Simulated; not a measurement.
# SiC/MoS2/Mg: a contact from a semiconductor to a metal, part 2 of 5

Wanted: barrier heights, local density of states and T(E) for SiC/MoS2/Mg. The semiconductor is SiC zinc blende(111), undoped, with its far face capped by hydrogen, and the metal is Mg hcp(0001), with MoS2 3R layers between them (two layers in the relaxed core). After relaxation the nearest pair at the metal is Mg–S at 2.86 Å, at a slant. The common net has a side of 3.097 Å, which strains the semiconductor by +0.0 %, the layer between by -2.3 % and the metal by -2.9 %, against typed lattice constants near PBE's. The first steps treat the bulk crystals alone.

PBE+D3(BJ) DFT, plane waves, PAW files (the session's first sound run).

So far: Set-up; The strained electrode, 6 atoms, electrode SiC zinc blende(111).

### 3. Layer spacing of the electrode, 2 atoms, electrode Mg hcp(0001)

System of this step: Mg. The structure is hexagonal, space group P6_3/mmc (No. 194). The conventional cell has a = 3.097 Å, b = 3.097 Å, c = 5.296 Å, α = 90.00°, β = 90.00°, γ = 120.00°. Mg has 12 Mg at 3.10 to 3.20 Å nearest.

The electrode is held to the junction's net and relaxed along the normal; its spacing is used for the ideal lead layers.

The input, input.yaml:

```yaml
crystal:
  lattice:
    - [3.097, 0.0, 0.0]
    - [-1.5485, 2.6820806755, 0.0]
    - [0.0, 0.0, 5.295915047]
  atoms:
    - { symbol: Mg, position: [0.0, 0.0, 0.0] }
    - { symbol: Mg, position: [0.3333333333, 0.6666666667, 0.5] }
kpoints:
  mp_grid: { grid: [12, 12, 6] }
scf:
  occupations: { method: fermi_dirac, width: 0.1 }
  max_iter: 150
hamiltonian:
  xc: pbe
  dispersion: d3bj
relax:
  f_tol: 0.01
  max_steps: 40
  cell: { fix: [a, b, angles] }
```

The run is started by

```sh
dft run input.yaml --threads 4 --pin off --max-ram 10240MiB --backend cpu --events-out ev --progress --plain --runs-dir out
```

Numbers of over 12 decimals in the logs are rounded to 6 here.

Log:

```text
[...]
Crystal: 2 atoms, lattice volume = 43.990 Å³
Basis set: ecut = 420 eV, 869 PW (Γ), exchange–correlation on 48×48×72 points (8 copies of the dense FFT grid, shifted against one another)
Bands: 14, of which v1, the nominal top of the filled ones, is band 10 counted from 1 (9 counted from 0)
Symmetry: 24 space group operations
[...]
k-points: 76 of 864
[...]
SCF iter   1: F=—  HF=-3848.181001 eV  |F-HF|=—  |Δ(HF+E_count)|=         —  Δρ=7.49e-4  dr2=2.72e-4  ethr=1.77e-3  ⟨swp⟩=5.1  Hψ=5342  notcnv=0
[...]
SCF iter   6: F=-3848.180727 eV  HF=-3848.180727 eV  |F-HF|=2.05e-9  |Δ(HF+E_count)|=   9.72e-8  Δρ=4.10e-6  dr2=7.23e-9  ethr=5.00e-10  ⟨swp⟩=4.0  Hψ=3081  notcnv=0
SCF 1 converged in 6 iterations: F = -3848.180727 eV  dr2 = 7.23e-9
[...]
relax step   1: F+E_penalty+E_count = -3848.18072681 eV  Δ(F+E_penalty+E_count) = +0.000e0 eV  max|allowed force component| = 4.857e-17 eV/Å  Δτ_max = 0.0000 Å  P = -0.284 GPa  Ω = 43.990 Å³  fix = [a, b, alpha, beta, gamma]  reactions: a +1.019, b +1.019 GPa  (6 SCF iters, dr2 threshold 1.00e-7 eV, accepted)
Crystal: 2 atoms, lattice volume = 42.780 Å³
Basis set: ecut = 420 eV, 833 PW (Γ), exchange–correlation on 48×48×72 points (8 copies of the dense FFT grid, shifted against one another)
[...]
SCF iter   4: F=-3848.196692 eV  HF=-3848.196692 eV  |F-HF|=3.18e-10  |Δ(HF+E_count)|=   1.73e-8  Δρ=1.22e-6  dr2=5.69e-10  ethr=1.93e-10  ⟨swp⟩=2.0  Hψ=3359  notcnv=0
SCF 2 converged in 4 iterations: F = -3848.196692 eV  dr2 = 5.69e-10
relax step   2: F+E_penalty+E_count = -3848.19669196 eV  Δ(F+E_penalty+E_count) = -1.597e-2 eV  max|allowed force component| = 7.286e-17 eV/Å  Δτ_max = 0.0000 Å  P = +0.689 GPa  Ω = 42.780 Å³  energy of the carried Pulay correction = +2.677e-5 eV  fix = [a, b, alpha, beta, gamma]  reactions: a +1.570, b +1.570 GPa  (4 SCF iters, dr2 threshold 2.00e-7 eV, accepted)
Crystal: 2 atoms, lattice volume = 42.065 Å³
Basis set: ecut = 420 eV, 809 PW (Γ), exchange–correlation on 48×48×72 points (8 copies of the dense FFT grid, shifted against one another)
[...]
SCF iter   3: F=-3848.197909 eV  HF=-3848.197909 eV  |F-HF|=7.62e-9  |Δ(HF+E_count)|=   8.85e-6  Δρ=5.26e-6  dr2=9.61e-9  ethr=1.00e-9  ⟨swp⟩=3.9  Hψ=4143  notcnv=0
SCF 3 converged in 3 iterations: F = -3848.197909 eV  dr2 = 9.61e-9
relax step   3: F+E_penalty+E_count = -3848.19790937 eV  Δ(F+E_penalty+E_count) = -1.217e-3 eV  max|allowed force component| = 6.476e-17 eV/Å  Δτ_max = 0.0000 Å  P = +1.395 GPa  Ω = 42.065 Å³  energy of the carried Pulay correction = +4.289e-5 eV  fix = [a, b, alpha, beta, gamma]  reactions: a +1.810, b +1.810 GPa  (3 SCF iters, dr2 threshold 2.00e-7 eV, accepted)
[...]
relax step   4: F+E_penalty+E_count = -3848.19832174 eV  Δ(F+E_penalty+E_count) = -4.124e-4 eV  max|allowed force component| = 8.558e-17 eV/Å  Δτ_max = 0.0000 Å  P = +1.142 GPa  Ω = 42.311 Å³  energy of the carried Pulay correction = +3.731e-5 eV  fix = [a, b, alpha, beta, gamma]  reactions: a +1.722, b +1.722 GPa  (3 SCF iters, dr2 threshold 2.00e-7 eV, accepted)
[...]
SCF iter   4: F=-3848.198281 eV  HF=-3848.198281 eV  |F-HF|=3.18e-12  |Δ(HF+E_count)|=  7.73e-12  Δρ=1.93e-7  dr2=3.08e-12  ethr=1.00e-12  ⟨swp⟩=5.0  Hψ=4060  notcnv=0
SCF 5 converged in 4 iterations: F = -3848.198281 eV  dr2 = 3.08e-12
relax step   5: F+E_penalty+E_count = -3848.19828055 eV  Δ(F+E_penalty+E_count) = +4.119e-5 eV  max|allowed force component| = 8.558e-17 eV/Å  Δτ_max = 0.0000 Å  P = +1.142 GPa  Ω = 42.311 Å³  fix = [a, b, alpha, beta, gamma]  reactions: a +1.722, b +1.722 GPa  stress off target by 1.68e-2 GPa on what of the cell is left free  SCF on the basis re-selected at this cell (its energy is not comparable with the rows above)  (4 SCF iters)
[...]
SCF converged after 4 iterations
Free energy (F): -3848.198281 eV
[...]
Internal energy: -3848.172778 eV  (E = F + TS)
E sigma→0 (E₀):  -3848.185529 eV
Entropy (-TS):   -0.025502 eV (-12.751 meV/atom)
Fermi energy:    6.323908 eV
[...]
--- Stress (GPa, compression-positive) ---
        1.722134       0.000000       0.000000
       -0.000000       1.722134       0.000000
        0.000000       0.000000      -0.016843
  P = ⅓ Tr σ = 1.1425 GPa (11.425 kbar)
--- Relaxed structure (4 steps of the walk, 4 accepted, 1 SCFs on fresh bases) ---
[...]
cell:  # Å, volume = 42.3113 Å³
    - [3.097000, 0, 0]
    - [-1.548500, 2.682081, 0]
    - [0, 0, 5.093819]
  atoms:
    - { symbol: Mg, position: [9.251858539620032e-18, -5.0885221963063393e-17, 0] }
    - { symbol: Mg, position: [0.333333, 0.666667, 0.500000] }
```

Elapsed: 2.2 s, on 4 threads of Arm Neoverse V2, shared host; peak memory 0.32 GiB.

Relaxation path:

| step | energy less that of the first step (eV) | largest force component (eV/Å) | pressure (GPa) | volume (Å³) |
| --- | --- | --- | --- | --- |
| 1 | 0.0000 | 0.0000 | -0.28 | 43.99 |
| 2 | -0.0160 | 0.0000 | 0.69 | 42.78 |
| 3 | -0.0172 | 0.0000 | 1.39 | 42.07 |
| 4 | -0.0176 | 0.0000 | 1.14 | 42.31 |
| 5* | -0.0176 | 0.0000 | 1.14 | 42.31 |

Relaxation steps marked * repeat the geometry before them on a plane-wave basis chosen anew for their cell, so energy and pressure can jump there.

The run keeps the 24 symmetry operations that it works with, so distortions that break them were not tested.

| conventional cell, symmetrised | before | after | change |
| --- | --- | --- | --- |
| a (Å) | 3.097 | 3.097 | -0.0 % |
| b (Å) | 3.097 | 3.097 | -0.0 % |
| c (Å) | 5.296 | 5.094 | -3.8 % |
| volume (Å³/atom) | 22.00 | 21.16 | -3.8 % |

Final coordinates:

```xyz
2
Lattice="3.0970 0.0000 0.0000 -1.5485 2.6821 0.0000 0.0000 0.0000 5.0938" Properties=species:S:1:pos:R:3 pbc="T T T"
Mg    0.0000    0.0000    0.0000
Mg    0.0000    1.7881    2.5469
```

This step gave:

```yaml
free_energy: -3848.1983 eV
fermi_energy: 6.324 eV
pressure: 1.142 GPa
```

The cell shrank by 3.8 % in volume.

### 4. Relaxation

System of this step: SiC/MoS2/Mg. The cell holds 18 atoms: 3 C, 3 Si, 4 S, 2 Mo, 5 Mg and 1 H. Cell: a = 3.097 Å, b = 3.097 Å, c = 47.335 Å, α = 90.0°, β = 90.0°, γ = 120.0°. Vacuum lies along c.

The bonds at the contact set its dipole, and with it the barrier heights, so the interface is relaxed first in a short slab. The dipole correction removes the field between the unlike outer faces.

The input, input.yaml:

```yaml
crystal:
  lattice:
    - [3.097, 0.0, 0.0]
    - [-1.5485, 2.6820806755, 0.0]
    - [0.0, 0.0, 47.3351145522]
  atoms:
    - { symbol: C, position: [0.0, 0.0, 0.1690077245] }
    - { symbol: Si, position: [0.33333333, 0.66666667, 0.1823639147] }
    - { symbol: C, position: [0.33333333, 0.66666667, 0.2224324852] }
    - { symbol: Si, position: [0.66666667, 0.33333333, 0.2357886754] }
    - { symbol: C, position: [0.66666667, 0.33333333, 0.2758572459] }
    - { symbol: Si, position: [0.0, 0.0, 0.289213436] }
    - { symbol: S, position: [0.33333333, 0.66666667, 0.3504787362] }
    - { symbol: Mo, position: [0.0, 0.0, 0.3834352425] }
    - { symbol: S, position: [0.33333333, 0.66666667, 0.4163917487] }
    - { symbol: S, position: [0.0, 0.0, 0.480051325] }
    - { symbol: Mo, position: [0.66666667, 0.33333333, 0.5130078312] }
    - { symbol: S, position: [0.0, 0.0, 0.5459643375] }
    - { symbol: Mg, position: [0.33333333, 0.66666667, 0.6072296377] }
    - { symbol: Mg, position: [0.0, 0.0, 0.6631702971] }
    - { symbol: Mg, position: [0.33333333, 0.66666667, 0.7191109566] }
    - { symbol: Mg, position: [0.0, 0.0, 0.775051616] }
    - { symbol: Mg, position: [0.33333333, 0.66666667, 0.8309922755] }
    - { symbol: H, position: [0.0, 0.0, 0.1457691624] }
kpoints:
  mp_grid: { grid: [8, 8, 1] }
scf:
  occupations: { method: fermi_dirac, width: 0.1 }
  max_iter: 150
hamiltonian:
  xc: pbe
  dispersion: d3bj
efield:
  axis: 3
  dipole_correction: true
relax:
  f_tol: 0.04
  max_steps: 60
output:
  forces: true
```

Log:

```text
[...]
Crystal: 18 atoms, lattice volume = 393.185 Å³
Basis set: ecut = 420 eV, 7623 PW (Γ), exchange–correlation on 48×48×640 points (8 copies of the dense FFT grid, shifted against one another)
Bands: 82, of which v1, the nominal top of the filled ones, is band 64 counted from 1 (63 counted from 0)
Symmetry: 6 space group operations
[...]
k-points: 10 of 64 (time reversal used)
[...]
SCF iter   1: F=—  HF=-25825.731618 eV  |F-HF|=—  |Δ(HF+E_count)|=         —  Δρ=7.50e-3  dr2=1.31e1  ethr=1.77e-3  p=-0.099 e·Å  D=-4.55e-2 V/Å  ΔV_dip=2.15 eV  dr2_dipole=1.24e1  V_vac-E_F(+/−)=4.03/1.88 eV  ⟨swp⟩=10.1  Hψ=4284  notcnv=0  defer=1
efield: sawtooth ramp at fractional position 0.9384 (placed from the atoms, in the widest stretch of the axis that holds none; the zero of the levels goes with the place), width 0.1000; the density the first Hamiltonian is built on has a dipole p = -0.099 e·Å; the dipole correction subtracts the counter field D = -4.55e-2 V/Å, which shifts the + side's vacuum level by +2.15 eV against the − side's; the planar-averaged density in the ramp window peaks in size at 2.0e-4 e/Å³
[...]
SCF iter   2: F=—  HF=-25825.731038 eV  |F-HF|=—  |Δ(HF+E_count)|=   5.80e-4  Δρ=7.60e-3  dr2=6.02e0  ethr=1.77e-3  p=0.068 e·Å  D=3.14e-2 V/Å  ΔV_dip=-1.49 eV  dr2_dipole=9.10e0  V_vac-E_F(+/−)=3.74/5.23 eV  ⟨swp⟩=3.0  Hψ=1246  notcnv=0  defer=24
[...]
SCF iter  12: F=-25825.492608 eV  HF=-25825.492623 eV  |F-HF|=1.49e-5  |Δ(HF+E_count)|=   6.88e-6  Δρ=4.16e-5  dr2=1.73e-5  ethr=3.15e-8  p=-0.038 e·Å  D=-1.77e-2 V/Å  ΔV_dip=0.84 eV  dr2_dipole=1.32e-6  V_vac-E_F(+/−)=3.83/3.00 eV  ⟨swp⟩=5.0  Hψ=2554  notcnv=0
WARN: efield: at this solve's end the planar-averaged density reaches 9.68e-5 e/Å³ inside the ramp window [0.9173, 0.0595] (bound 1e-5 e/Å³); the window's nearer edge stands 4.08 Å from this solve's nearest atom along the axis. Its work functions, free energy, forces, stress, dipole, levels and responses can be off, and this figure does not tell by how much. A short vacuum, a low `basis.ecutwfc` or `basis.ecutrho_ratio` and negative occupations (`scf.occupations.method`) can put density there. See the manual's quickstart, § The vacuum guard
SCF 1 converged in 12 iterations: F = -25825.492608 eV  dr2 = 1.73e-5
[...]
relax step   1: F+E_penalty+E_count = -25825.49260783 eV  Δ(F+E_penalty+E_count) = +0.000e0 eV  max|allowed force component| = 1.133e0 eV/Å  Δτ_max = 0.0000 Å  (12 SCF iters, dr2 threshold 4.00e-5 eV, accepted)
[...]
SCF iter   1: F=—  HF=-25825.744596 eV  |F-HF|=—  |Δ(HF+E_count)|=         —  Δρ=9.64e-3  dr2=4.31e-1  ethr=3.55e-4  p=-0.038 e·Å  D=-1.77e-2 V/Å  ΔV_dip=0.84 eV  dr2_dipole=1.32e-2  V_vac-E_F(+/−)=3.85/3.01 eV  ⟨swp⟩=1.0  Hψ=2997  notcnv=0  defer=18
efield: sawtooth ramp at fractional position 0.9384 (handed on by an earlier solve), width 0.1000; the density the first Hamiltonian is built on has a dipole p = -0.038 e·Å; the dipole correction subtracts the counter field D = -1.77e-2 V/Å, which shifts the + side's vacuum level by +0.84 eV against the − side's; the planar-averaged density in the ramp window peaks in size at 7.9e-5 e/Å³
[...]
SCF iter   2: F=—  HF=-25825.758674 eV  |F-HF|=—  |Δ(HF+E_count)|=   1.41e-2  Δρ=5.27e-3  dr2=6.03e-1  ethr=3.39e-4  p=-0.097 e·Å  D=-4.47e-2 V/Å  ΔV_dip=2.12 eV  dr2_dipole=7.49e-2  V_vac-E_F(+/−)=3.80/1.69 eV  ⟨swp⟩=3.6  Hψ=2218  notcnv=0  defer=16
[...]
SCF iter   9: F=-25825.667862 eV  HF=-25825.667870 eV  |F-HF|=7.80e-6  |Δ(HF+E_count)|=   8.05e-6  Δρ=2.39e-5  dr2=8.80e-6  ethr=6.31e-8  p=-0.048 e·Å  D=-2.19e-2 V/Å  ΔV_dip=1.04 eV  dr2_dipole=1.68e-7  V_vac-E_F(+/−)=3.83/2.80 eV  ⟨swp⟩=2.9  Hψ=2450  notcnv=0
[...]
SCF 2 converged in 9 iterations: F = -25825.667862 eV  dr2 = 8.80e-6
[...]
relax step   2: F+E_penalty+E_count = -25825.66786226 eV  Δ(F+E_penalty+E_count) = -1.753e-1 eV  max|allowed force component| = 3.080e-1 eV/Å  Δτ_max = 0.1943 Å  (9 SCF iters, dr2 threshold 8.02e-5 eV, accepted)
[...]
SCF iter  10: F=-25825.739515 eV  HF=-25825.739517 eV  |F-HF|=2.39e-6  |Δ(HF+E_count)|=   2.16e-6  Δρ=1.61e-5  dr2=2.64e-6  ethr=4.67e-9  p=-0.051 e·Å  D=-2.35e-2 V/Å  ΔV_dip=1.11 eV  dr2_dipole=4.08e-7  V_vac-E_F(+/−)=3.83/2.72 eV  ⟨swp⟩=3.9  Hψ=2854  notcnv=0
[...]
SCF 3 converged in 10 iterations: F = -25825.739515 eV  dr2 = 2.64e-6
relax step   3: F+E_penalty+E_count = -25825.73951502 eV  Δ(F+E_penalty+E_count) = -7.165e-2 eV  max|allowed force component| = 2.251e-1 eV/Å  Δτ_max = 0.1945 Å  (10 SCF iters, dr2 threshold 5.93e-6 eV, accepted)
[...]
relax step   4: F+E_penalty+E_count = -25825.77375223 eV  Δ(F+E_penalty+E_count) = -3.424e-2 eV  max|allowed force component| = 1.199e-1 eV/Å  Δτ_max = 0.1949 Å  (10 SCF iters, dr2 threshold 3.75e-6 eV, accepted)
[...]
relax step   5: F+E_penalty+E_count = -25825.80330402 eV  Δ(F+E_penalty+E_count) = -2.955e-2 eV  max|allowed force component| = 1.384e-1 eV/Å  Δτ_max = 0.1931 Å  (10 SCF iters, dr2 threshold 4.08e-6 eV, accepted)
[...]
relax step   6: F+E_penalty+E_count = -25825.82282158 eV  Δ(F+E_penalty+E_count) = -1.952e-2 eV  max|allowed force component| = 6.668e-2 eV/Å  Δτ_max = 0.1912 Å  (10 SCF iters, dr2 threshold 5.44e-6 eV, accepted)
[...]
relax step   7: F+E_penalty+E_count = -25825.83283737 eV  Δ(F+E_penalty+E_count) = -1.002e-2 eV  max|allowed force component| = 6.370e-2 eV/Å  Δτ_max = 0.1925 Å  (13 SCF iters, accepted)
[...]
relax step   8: F+E_penalty+E_count = -25825.83319501 eV  Δ(F+E_penalty+E_count) = -3.576e-4 eV  max|allowed force component| = 7.178e-2 eV/Å  Δτ_max = 0.1373 Å  (12 SCF iters, accepted)
[...]
relax step   9: F+E_penalty+E_count = -25825.83429283 eV  Δ(F+E_penalty+E_count) = -1.098e-3 eV  max|allowed force component| = 1.871e-2 eV/Å  Δτ_max = 0.0276 Å  (7 SCF iters, dr2 threshold 4.70e-6 eV, accepted)
[...]
SCF iter   5: F=-25825.834296 eV  HF=-25825.834296 eV  |F-HF|=1.82e-8  |Δ(HF+E_count)|=   1.39e-8  Δρ=1.10e-6  dr2=2.12e-8  ethr=7.87e-11  p=-0.046 e·Å  D=-2.12e-2 V/Å  ΔV_dip=1.01 eV  dr2_dipole=2.14e-9  V_vac-E_F(+/−)=3.76/2.75 eV  ⟨swp⟩=4.9  Hψ=2395  notcnv=0
[...]
SCF 10 converged in 5 iterations: F = -25825.834296 eV  dr2 = 2.12e-8
relax step  10: F+E_penalty+E_count = -25825.83429610 eV  Δ(F+E_penalty+E_count) = -3.266e-6 eV  max|allowed force component| = 1.874e-2 eV/Å  Δτ_max = 0.0000 Å  (5 SCF iters, accepted)
SCF converged after 5 iterations
Free energy (F): -25825.834296 eV
[...]
Internal energy: -25825.647835 eV  (E = F + TS)
E sigma→0 (E₀):  -25825.741065 eV
Entropy (-TS):   -0.186461 eV (-10.359 meV/atom)
Fermi energy:    5.663462 eV
Dipole field:    D = -0.021280 V/Å  (p = -0.046239 e·Å, saw-weighted, corrected)
Work function:   Φ+ = 3.7567 eV   Φ− = 2.7496 eV
Levels:          The Fermi level and band energies are counted from a zero that moves with the ramp; work functions are not
Vacuum region:   at the solve's end the planar-averaged density reaches 1.06e-5 e/Å³ inside the ramp window [0.9173, 0.0595] (bound 1e-5 e/Å³), and -8.42e-7 e/Å³ on another of its planes; by the running means of the window's planes the mean density over a ramp is at most 1.03e-5 e/Å³, which is held to the bound (the quickstart, § The vacuum guard, A window that rings)
[...]
--- Forces (eV/Å), atoms counted from 1 ---
  atom   1  C     -0.00000000    -0.00000000     0.00145491
  atom   2  Si     0.00000000     0.00000000    -0.00383006
  atom   3  C     -0.00000000    -0.00000000     0.00350968
  atom   4  Si     0.00000000     0.00000000    -0.00894908
  atom   5  C     -0.00000000    -0.00000000     0.00441270
  atom   6  Si     0.00000000     0.00000000    -0.00621658
  atom   7  S     -0.00000000    -0.00000000    -0.00996373
  atom   8  Mo    -0.00000000    -0.00000000     0.00998443
  atom   9  S     -0.00000000    -0.00000000     0.01300802
  atom  10  S      0.00000000    -0.00000000    -0.01119968
  atom  11  Mo    -0.00000000    -0.00000000    -0.00740711
  atom  12  S     -0.00000000    -0.00000000     0.00725582
  atom  13  Mg     0.00000000     0.00000000     0.01464731
  atom  14  Mg     0.00000000     0.00000000    -0.01873818
  atom  15  Mg    -0.00000000    -0.00000000     0.00582099
  atom  16  Mg     0.00000000     0.00000000     0.00475452
  atom  17  Mg    -0.00000000    -0.00000000     0.00208535
  atom  18  H      0.00000000     0.00000000    -0.00067556
  max |Σ_I F_I| component: 4.63e-5 eV/Å
--- Relaxed structure (10 steps of the walk, 10 accepted, 0 SCFs on fresh bases) ---
  F+E_penalty+E_count = -25825.83429610 eV   max|allowed force component| = 1.874e-2 eV/Å
  atoms:
    - { symbol: C, position: [-1.6447748532112932e-17, -1.4506000153582704e-17, 0.182761] }
    - { symbol: Si, position: [0.333333, 0.666667, 0.195290] }
    - { symbol: C, position: [0.333333, 0.666667, 0.235173] }
    - { symbol: Si, position: [0.666667, 0.333333, 0.248342] }
    - { symbol: C, position: [0.666667, 0.333333, 0.288352] }
    - { symbol: Si, position: [-1.6447748532112944e-17, -1.4506000153582722e-17, 0.300901] }
    - { symbol: S, position: [0.333333, 0.666667, 0.349785] }
    - { symbol: Mo, position: [-1.6447748532113037e-17, -1.4506000153582867e-17, 0.384411] }
    - { symbol: S, position: [0.333333, 0.666667, 0.417673] }
    - { symbol: S, position: [-1.6447748532113062e-17, -1.4506000153582907e-17, 0.478527] }
    - { symbol: Mo, position: [0.666667, 0.333333, 0.511854] }
    - { symbol: S, position: [-1.644774853211306e-17, -1.45060001535829e-17, 0.546739] }
    - { symbol: Mg, position: [0.333333, 0.666667, 0.593839] }
    - { symbol: Mg, position: [-1.644774853211293e-17, -1.450600015358269e-17, 0.647511] }
    - { symbol: Mg, position: [0.333333, 0.666667, 0.700861] }
    - { symbol: Mg, position: [-1.644774853211295e-17, -1.450600015358273e-17, 0.754475] }
    - { symbol: Mg, position: [0.333333, 0.666667, 0.809412] }
    - { symbol: H, position: [-1.6447748532112932e-17, -1.4506000153582704e-17, 0.159411] }
```

Elapsed: 79 s, on 4 threads; peak memory 1.1 GiB.

This run has no spin polarisation although its electron count is odd.

Relaxation path:

| step | energy less that of the first step (eV) | largest force component (eV/Å) |
| --- | --- | --- |
| 1 | 0.0000 | 1.1327 |
| 2 | -0.1753 | 0.3080 |
| 3 | -0.2469 | 0.2251 |
| 4 | -0.2811 | 0.1199 |
| 5 | -0.3107 | 0.1384 |
| 6 | -0.3302 | 0.0667 |
| 7 | -0.3402 | 0.0637 |
| 8 | -0.3406 | 0.0718 |
| 9 | -0.3417 | 0.0187 |
| 10 | -0.3417 | 0.0187 |

The run keeps the 6 symmetry operations that it works with, so distortions that break them were not tested.

The atoms that moved most (Å):

| atom | dx | dy | dz | length |
| --- | --- | --- | --- | --- |
| Mg17 | 0.000 | 0.000 | -1.022 | 1.022 |
| Mg16 | 0.000 | 0.000 | -0.974 | 0.974 |
| Mg15 | 0.000 | 0.000 | -0.864 | 0.864 |
| Mg14 | 0.000 | 0.000 | -0.741 | 0.741 |
| C1 | 0.000 | 0.000 | 0.651 | 0.651 |
| H18 | 0.000 | 0.000 | 0.646 | 0.646 |
| Mg13 | 0.000 | 0.000 | -0.634 | 0.634 |
| Si2 | 0.000 | 0.000 | 0.612 | 0.612 |

Final coordinates:

```cif
data_structure
_symmetry_space_group_name_H-M 'P 1'
_symmetry_Int_Tables_number 1
_cell_length_a 3.0970
_cell_length_b 3.0970
_cell_length_c 47.3351
_cell_angle_alpha 90.000
_cell_angle_beta 90.000
_cell_angle_gamma 120.000
_cell_volume 393.18
loop_
_atom_site_label
_atom_site_type_symbol
_atom_site_fract_x
_atom_site_fract_y
_atom_site_fract_z
_atom_site_occupancy
C1 C 0.00000 0.00000 0.18276 1
Si2 Si 0.33333 0.66667 0.19529 1
C3 C 0.33333 0.66667 0.23517 1
Si4 Si 0.66667 0.33333 0.24834 1
C5 C 0.66667 0.33333 0.28835 1
Si6 Si 0.00000 0.00000 0.30090 1
S7 S 0.33333 0.66667 0.34978 1
Mo8 Mo 0.00000 0.00000 0.38441 1
S9 S 0.33333 0.66667 0.41767 1
S10 S 0.00000 0.00000 0.47853 1
Mo11 Mo 0.66667 0.33333 0.51185 1
S12 S 0.00000 0.00000 0.54674 1
Mg13 Mg 0.33333 0.66667 0.59384 1
Mg14 Mg 0.00000 0.00000 0.64751 1
Mg15 Mg 0.33333 0.66667 0.70086 1
Mg16 Mg 0.00000 0.00000 0.75448 1
Mg17 Mg 0.33333 0.66667 0.80941 1
H18 H 0.00000 0.00000 0.15941 1
```

This step gave:

* free energy: -25825.8343 eV
* Fermi energy: 5.663 eV

The largest force component on a free atom ends at 0.019 eV/Å. At one or more of this run's solves the program warned of density in the dipole ramp over its bound, where dipole, forces and levels can be off.

[end of part 2 of 5]

[Logs are printed without paths, hosts, clocks, repeated set-up lines and the standing remarks that a program may print on its own settings, such as how far it seeks lower states.]

[Hosts, paths, dates, database ids (printed as entryN), source tags and the programs' standing remarks are cut or masked in the printed files.]
